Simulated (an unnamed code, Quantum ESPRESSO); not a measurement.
**Quantum ESPRESSO and the unnamed code on the carriers of ZnH2 (invented, CdI2 type)**

How far can the band-edge numbers of ZnH2 (invented, CdI2 type) be trusted? Compute them twice, with different programs.

Main program and level: Quantum ESPRESSO 7.5 and the unnamed code; DFT PBEsol, scalar-relativistic, plane waves, GBRV ultrasoft pseudopotentials, in the first sound run; inputs show where later runs differ.

## 1. Starting point

The structure is trigonal, space group P-3m1 (No. 164). The conventional cell has a = 2.739 Å, b = 2.739 Å, c = 4.262 Å, α = 90.00°, β = 90.00°, γ = 120.00°. Zn has 6 H at 1.86 Å nearest. Nearest to H lie 3 Zn at 1.86 Å. Farther neighbours are not listed.

## 2. Ground state, Quantum ESPRESSO

The self-consistent density of the unstrained cell, on which its band runs build.

The input, scf.in:

```
 &control
    calculation='scf',
    prefix='x',
    outdir='./tmp',
    pseudo_dir='./pseudo',
    tprnfor=.true.,
    tstress=.true.,
 /
 &system
    ibrav=0,
    nat=3,
    ntyp=2,
    ecutwfc=45.0,
    ecutrho=270.0,
    occupations='fixed',
    nbnd=13,
 /
 &electrons
    conv_thr=1.0d-12,
    mixing_beta=0.7,
    electron_maxstep=100,
 /
ATOMIC_SPECIES
 Zn     65.3800  Zn.upf
 H       1.0080  H.upf
CELL_PARAMETERS angstrom
     2.738822204    0.000000000    0.000000000
    -1.369411102    2.371889605    0.000000000
     0.000000000    0.000000000    4.262202434
ATOMIC_POSITIONS crystal
 Zn     0.000000000   0.000000000   0.000000000
 H      0.333333333   0.666666667   0.231082425
 H      0.666666667   0.333333333   0.768917575
K_POINTS automatic
 9 9 6 0 0 0
```

Run with:

```sh
> OMP_NUM_THREADS=1 mpirun -n 4 pw.x -nk 4 -in scf.in > scf.out
```

Log:

```text
Program PWSCF v.7.5

     This program is part of the open-source Quantum ESPRESSO suite
     for quantum simulation of materials; please cite
         "P. Giannozzi et al., J. Phys.:Condens. Matter 21 395502 (2009);
         "P. Giannozzi et al., J. Phys.:Condens. Matter 29 465901 (2017);
         "P. Giannozzi et al., J. Chem. Phys. 152 154105 (2020);
     in publications or presentations arising from this work. More details at

     Message from routine setup:
     using ibrav=0 with symmetry is DISCOURAGED, use correct ibrav instead

     G-vector sticks info
     --------------------
     sticks:   dense  smooth     PW     G-vecs:    dense   smooth      PW
     Sum         499     337    109                14053     7571    1411

     Using Slab Decomposition

     bravais-lattice index     =            0
     lattice parameter (alat)  =       5.1756  a.u.
     unit-cell volume          =     186.8482 (a.u.)^3
     number of atoms/cell      =            3
     number of atomic types    =            2
     number of electrons       =        22.00
     number of Kohn-Sham states=           13
     kinetic-energy cutoff     =      45.0000  Ry
     charge density cutoff     =     270.0000  Ry
     scf convergence threshold =      1.0E-12
     mixing beta               =       0.7000
     number of iterations used =            8  plain     mixing
     Exchange-correlation= SLA  PW   PSX  PSC
                           (   1   4  10   8   0   0   0)

     celldm(1)=   5.175624  celldm(2)=   0.000000  celldm(3)=   0.000000
     celldm(4)=   0.000000  celldm(5)=   0.000000  celldm(6)=   0.000000

     crystal axes: (cart. coord. in units of alat)
               a(1) = (   1.000000   0.000000   0.000000 )
               a(2) = (  -0.500000   0.866025   0.000000 )
               a(3) = (   0.000000   0.000000   1.556217 )

     reciprocal axes: (cart. coord. in units 2 pi/alat)
               b(1) = (  1.000000  0.577350 -0.000000 )
               b(2) = (  0.000000  1.154701  0.000000 )
               b(3) = (  0.000000 -0.000000  0.642584 )

     PseudoPot. # 1 for Zn read from file:
     ./pseudo/Zn.upf
     Pseudo is Ultrasoft, Zval = 20.0
     Using radial grid of  943 points,  6 beta functions with:
                l(1) =   0
                l(2) =   0
                l(3) =   1
                l(4) =   1
                l(5) =   2
                l(6) =   2
     Q(r) pseudized with  8 coefficients,  rinner =    1.100   1.100   1.100
                                                       1.100   1.100

     PseudoPot. # 2 for H  read from file:
     ./pseudo/H.upf
     Pseudo is Ultrasoft, Zval =  1.0
     Using radial grid of  615 points,  2 beta functions with:
                l(1) =   0
                l(2) =   0
     Q(r) pseudized with  8 coefficients,  rinner =    0.700

     atomic species   valence    mass     pseudopotential
     Zn               20.00    65.38000     Zn( 1.00)
     H                 1.00     1.00800     H ( 1.00)

     12 Sym. Ops., with inversion, found

   Cartesian axes

     site n.     atom                  positions (alat units)
         1        Zn     tau(   1) = (   0.0000000   0.0000000   0.0000000  )
         2        H      tau(   2) = (  -0.0000000   0.5773503   0.3596145  )
         3        H      tau(   3) = (   0.5000000   0.2886751   1.1966028  )

     number of k points=    62
                       cart. coord. in units 2pi/alat
        k(    1) = (   0.0000000   0.0000000   0.0000000), wk =   0.0041152
        k(    2) = (   0.0000000   0.0000000   0.1070973), wk =   0.0082305
        k(    3) = (   0.0000000   0.0000000   0.2141946), wk =   0.0082305
        k(    4) = (   0.0000000   0.0000000  -0.3212919), wk =   0.0041152
        k(    5) = (   0.0000000   0.1283001   0.0000000), wk =   0.0246914
        k(    6) = (   0.0000000   0.1283001   0.1070973), wk =   0.0246914
        k(    7) = (   0.0000000   0.1283001   0.2141946), wk =   0.0246914
        k(    8) = (   0.0000000   0.1283001  -0.3212919), wk =   0.0246914
        k(    9) = (   0.0000000   0.2566001   0.0000000), wk =   0.0246914
        k(   10) = (   0.0000000   0.2566001   0.1070973), wk =   0.0246914
        k(   11) = (   0.0000000   0.2566001   0.2141946), wk =   0.0246914
        k(   12) = (   0.0000000   0.2566001  -0.3212919), wk =   0.0246914
        k(   13) = (   0.0000000   0.3849002   0.0000000), wk =   0.0246914
        k(   14) = (   0.0000000   0.3849002   0.1070973), wk =   0.0246914
        k(   15) = (   0.0000000   0.3849002   0.2141946), wk =   0.0246914
        k(   16) = (   0.0000000   0.3849002  -0.3212919), wk =   0.0246914
[...]
k(   55) = (   0.0000000   0.5132002  -0.1070973), wk =   0.0246914
        k(   56) = (   0.0000000   0.5132002  -0.2141946), wk =   0.0246914
        k(   57) = (  -0.1111111   0.3207501  -0.1070973), wk =   0.0493827
        k(   58) = (  -0.1111111   0.3207501  -0.2141946), wk =   0.0493827
        k(   59) = (  -0.1111111   0.4490502  -0.1070973), wk =   0.0493827
        k(   60) = (  -0.1111111   0.4490502  -0.2141946), wk =   0.0493827
        k(   61) = (  -0.2222222   0.5132002  -0.1070973), wk =   0.0493827
        k(   62) = (  -0.2222222   0.5132002  -0.2141946), wk =   0.0493827

     Dense  grid:    14053 G-vectors     FFT dimensions: (  27,  27,  45)

     Smooth grid:     7571 G-vectors     FFT dimensions: (  24,  24,  36)

     Initial potential from superposition of free atoms

     starting charge      21.9998, renormalised to      22.0000
     Starting wfcs are   15 randomized atomic wfcs

     per-process dynamical memory:    17.4 Mb

     Self-consistent Calculation

     iteration #  1     ecut=    45.00 Ry     beta= 0.70
     Davidson diagonalization with overlap
     ethr =  1.00E-02,  avg # of iterations =  2.4

     Threshold (ethr) on eigenvalues was too large:
     Diagonalizing with lowered threshold

     Davidson diagonalization with overlap
     ethr =  6.08E-04,  avg # of iterations =  1.2

     total energy              =    -463.43749992 Ry
     estimated scf accuracy    <       0.13143561 Ry

     iteration #  2     ecut=    45.00 Ry     beta= 0.70
     Davidson diagonalization with overlap
     ethr =  5.97E-04,  avg # of iterations =  2.3

     total energy              =    -463.45402686 Ry
     estimated scf accuracy    <       0.11471178 Ry

     iteration #  3     ecut=    45.00 Ry     beta= 0.70
     Davidson diagonalization with overlap
     ethr =  5.21E-04,  avg # of iterations =  2.0

     total energy              =    -463.48148892 Ry
     estimated scf accuracy    <       0.00270653 Ry

[...]
-119.3555 -73.6848 -73.6706 -73.6706  -4.3390  -0.8655  -0.8425  -0.8425
    -0.3763  -0.3763   2.5305   9.8202  19.5466

          k = 0.0000 0.0000 0.1071 (   953 PWs)   bands (ev):

  -119.3555 -73.6846 -73.6706 -73.6706  -4.2373  -0.8423  -0.8423  -0.8322
    -0.3770  -0.3770   1.9748  10.8143  19.4846

          k = 0.0000 0.0000 0.2142 (   971 PWs)   bands (ev):

  -119.3555 -73.6848 -73.6707 -73.6707  -4.0095  -0.8419  -0.8419  -0.7159
    -0.3786  -0.3786   0.9700  13.1363  18.4281

          k = 0.0000 0.0000-0.3213 (   978 PWs)   bands (ev):

  -119.3555 -73.6848 -73.6708 -73.6708  -3.8797  -0.8417  -0.8417  -0.5838
    -0.3795  -0.3795   0.4344  15.6579  16.2573

          k = 0.0000 0.1283 0.0000 (   963 PWs)   bands (ev):

  -119.3553 -73.6845 -73.6731 -73.6713  -4.0137  -0.9406  -0.8164  -0.7659
    -0.5443  -0.3899   3.0175  10.0850  17.6103

          k = 0.0000 0.1283 0.1071 (   966 PWs)   bands (ev):

  -119.3553 -73.6845 -73.6731 -73.6713  -3.9139  -0.9461  -0.7916  -0.7659
    -0.5423  -0.3908   2.4685  11.0657  17.8576

          k = 0.0000 0.1283 0.2142 (   971 PWs)   bands (ev):

  -119.3553 -73.6845 -73.6731 -73.6714  -3.6882  -0.9685  -0.7655  -0.7136
    -0.5411  -0.3925   1.5199  13.3015  17.7536

          k = 0.0000 0.1283-0.3213 (   968 PWs)   bands (ev):

  -119.3553 -73.6845 -73.6731 -73.6714  -3.5581  -0.9855  -0.7653  -0.6458
    -0.5480  -0.3934   1.0717  15.5765  16.0696

          k = 0.0000 0.2566 0.0000 (   956 PWs)   bands (ev):

  -119.3547 -73.6838 -73.6791 -73.6728  -3.0962  -1.1779  -0.7868  -0.6789
    -0.5696  -0.4206   4.1638  10.8859  13.5599

          k = 0.0000 0.2566 0.1071 (   967 PWs)   bands (ev):

  -119.3548 -73.6839 -73.6791 -73.6729  -3.0160  -1.1611  -0.8262  -0.6133
    -0.5698  -0.4215   3.6064  11.6858  13.9661

          k = 0.0000 0.2566 0.2142 (   955 PWs)   bands (ev):

  -119.3547 -73.6838 -73.6790 -73.6729  -2.8135  -1.2071  -0.8359  -0.5695
    -0.5036  -0.4234   2.6965  12.9257  15.3005

          k = 0.0000 0.2566-0.3213 (   954 PWs)   bands (ev):

  -119.3547 -73.6838 -73.6791 -73.6729  -2.6799  -1.2790  -0.8212  -0.5693
    -0.4470  -0.4245   2.3022  13.5095  14.9751

          k = 0.0000 0.3849 0.0000 (   952 PWs)   bands (ev):

  -119.3541 -73.6860 -73.6831 -73.6747  -2.1294  -1.1217  -0.7278  -0.5247
    -0.4774  -0.3121   5.3255  10.1974  12.1514

          k = 0.0000 0.3849 0.1071 (   955 PWs)   bands (ev):

  -119.3541 -73.6860 -73.6831 -73.6746  -2.1463  -1.0854  -0.6998  -0.4788
    -0.4327  -0.3119   4.8443  10.0555  13.1990

          k = 0.0000 0.3849 0.2142 (   947 PWs)   bands (ev):

  -119.3541 -73.6860 -73.6830 -73.6746  -2.0929  -1.1195  -0.6658  -0.4813
    -0.3117  -0.2319   4.1080  10.0278  12.9511

          k = 0.0000 0.3849-0.3213 (   946 PWs)   bands (ev):

  -119.3541 -73.6860 -73.6830 -73.6746  -2.0189  -1.1792  -0.6517  -0.4823
    -0.3118  -0.1545   3.8300  10.0649  12.4883

          k = 0.0000 0.5132 0.0000 (   940 PWs)   bands (ev):

[...]
k = 0.0000 0.5132 0.1071 (   948 PWs)   bands (ev):

[...]
k = 0.0000 0.5132 0.2142 (   940 PWs)   bands (ev):

[...]
k = 0.0000 0.5132-0.3213 (   948 PWs)   bands (ev):

[...]
k = 0.1111 0.1925 0.0000 (   965 PWs)   bands (ev):

[...]
k = 0.1111 0.1925-0.3213 (   954 PWs)   bands (ev):

[...]
k = 0.1111 0.3208-0.3213 (   946 PWs)   bands (ev):

[...]
k = 0.1111 0.4491-0.3213 (   946 PWs)   bands (ev):

[...]
k = 0.1111 0.5774-0.3213 (   946 PWs)   bands (ev):

[...]
k = 0.2222 0.3849 0.1071 (   944 PWs)   bands (ev):

[...]
k = 0.2222 0.3849 0.2142 (   952 PWs)   bands (ev):

[...]
k = 0.2222 0.3849-0.3213 (   958 PWs)   bands (ev):

[...]
k = 0.2222 0.5132 0.0000 (   954 PWs)   bands (ev):

[...]
k = 0.2222 0.5132 0.1071 (   952 PWs)   bands (ev):

[...]
k = 0.2222 0.5132 0.2142 (   948 PWs)   bands (ev):

[...]
k = 0.2222 0.5132-0.3213 (   948 PWs)   bands (ev):

[...]
k = 0.3333 0.5774 0.0000 (   954 PWs)   bands (ev):

[...]
k = 0.3333 0.5774 0.1071 (   963 PWs)   bands (ev):

[...]
k = 0.3333 0.5774 0.2142 (   948 PWs)   bands (ev):

[...]
k = 0.3333 0.5774-0.3213 (   954 PWs)   bands (ev):

[...]
k = 0.0000 0.1283-0.1071 (   966 PWs)   bands (ev):

[...]
k = 0.0000 0.1283-0.2142 (   971 PWs)   bands (ev):

[...]
k = 0.0000 0.2566-0.1071 (   967 PWs)   bands (ev):

[...]
k = 0.0000 0.2566-0.2142 (   955 PWs)   bands (ev):

[...]
k = 0.0000 0.3849-0.1071 (   955 PWs)   bands (ev):

[...]
k = 0.0000 0.3849-0.2142 (   947 PWs)   bands (ev):

[...]
k = 0.0000 0.5132-0.1071 (   948 PWs)   bands (ev):

  -119.3537 -73.6904 -73.6826 -73.6758  -2.0222  -1.1378  -0.5012  -0.4498
    -0.1507   0.8019   4.9314   8.9757  11.3123

          k = 0.0000 0.5132-0.2142 (   940 PWs)   bands (ev):

  -119.3537 -73.6904 -73.6825 -73.6757  -2.0297  -1.1626  -0.5040  -0.4218
    -0.1506   1.0199   4.9902   8.2139  10.3285

          k =-0.1111 0.3208-0.1071 (   956 PWs)   bands (ev):

  -119.3543 -73.6833 -73.6830 -73.6748  -2.2167  -1.4025  -0.8576  -0.5749
    -0.4548  -0.2664   4.5709  11.4439  12.6938

          k =-0.1111 0.3208-0.2142 (   953 PWs)   bands (ev):

  -119.3543 -73.6833 -73.6830 -73.6748  -2.0537  -1.4452  -0.8727  -0.5289
    -0.4238  -0.2038   3.7146  11.6793  13.2686

          k =-0.1111 0.4491-0.1071 (   952 PWs)   bands (ev):

  -119.3538 -73.6883 -73.6827 -73.6767  -1.8706  -1.1218  -0.7588  -0.5218
    -0.4015   0.6092   5.4540   9.0717  11.9958

          k =-0.1111 0.4491-0.2142 (   947 PWs)   bands (ev):

  -119.3538 -73.6883 -73.6827 -73.6767  -1.8718  -1.1391  -0.7389  -0.5149
    -0.3624   0.7935   5.0560   8.7819  11.4665

          k =-0.2222 0.5132-0.1071 (   952 PWs)   bands (ev):

  -119.3535 -73.6881 -73.6824 -73.6808  -1.6617  -1.1212  -0.9198  -0.6009
    -0.4285   2.3564   5.2292   8.6938  11.1590

          k =-0.2222 0.5132-0.2142 (   948 PWs)   bands (ev):

  -119.3535 -73.6880 -73.6824 -73.6807  -1.6737  -1.1110  -0.9300  -0.6017
    -0.4028   2.5603   5.2457   8.6973  10.3725

     highest occupied, lowest unoccupied level (ev):     5.8026    7.5273

!    total energy              =    -463.48188970 Ry
     estimated scf accuracy    <          3.7E-14 Ry

     The total energy is the sum of the following terms:
     one-electron contribution =    -474.56568167 Ry
     hartree contribution      =     240.54690865 Ry
     xc contribution           =     -43.09780959 Ry
     ewald contribution        =    -186.36530708 Ry

     convergence has been achieved in  11 iterations

     Forces acting on atoms (cartesian axes, Ry/au):

     atom    1 type  1   force =    -0.00000000    0.00000000    0.00000000
     atom    2 type  2   force =     0.00000000    0.00000000    0.00002057
     atom    3 type  2   force =     0.00000000    0.00000000   -0.00002057

     Total force =     0.000029     Total SCF correction =     0.000000

     Computing stress (Cartesian axis) and pressure

          total   stress  (Ry/bohr**3)                   (kbar)     P=       -3.56
  -0.00002525   0.00000000  -0.00000000           -3.71        0.00       -0.00
   0.00000000  -0.00002525  -0.00000000            0.00       -3.71       -0.00
  -0.00000000  -0.00000000  -0.00002220           -0.00       -0.00       -3.27

     Writing all to output data dir ./tmp/x.save/ :
     XML data file, charge density, pseudopotentials, collected wavefunctions

   JOB DONE.
```

It took 4.8 s on 4 MPI ranks of Arm Neoverse V1, shared host; peak memory 0.08 GiB; 19 s of CPU time.

Numbers from this step:

```yaml
free_energy: -6305.9924 eV
energy_per_atom: -2101.9975 eV
volume_per_atom: 9.229 Å³
pressure: -0.3563 GPa
gap_on_the_ground_state_mesh: 1.725 eV
```

At this level the gap is 1.72 eV on the k-mesh of the self-consistent run, which can miss the band edges.

(Part 1 of 4 ends here.)

[Launcher and loader lines and one remark on files are left out of these logs.]

[Logs are printed without paths, hosts, clocks, repeated set-up lines and the standing remarks that a program may print on its own settings, such as how far it seeks lower states.]

[Hosts, paths, dates, database ids (printed as entryN), source tags and the programs' standing remarks are cut or masked in the printed files.]
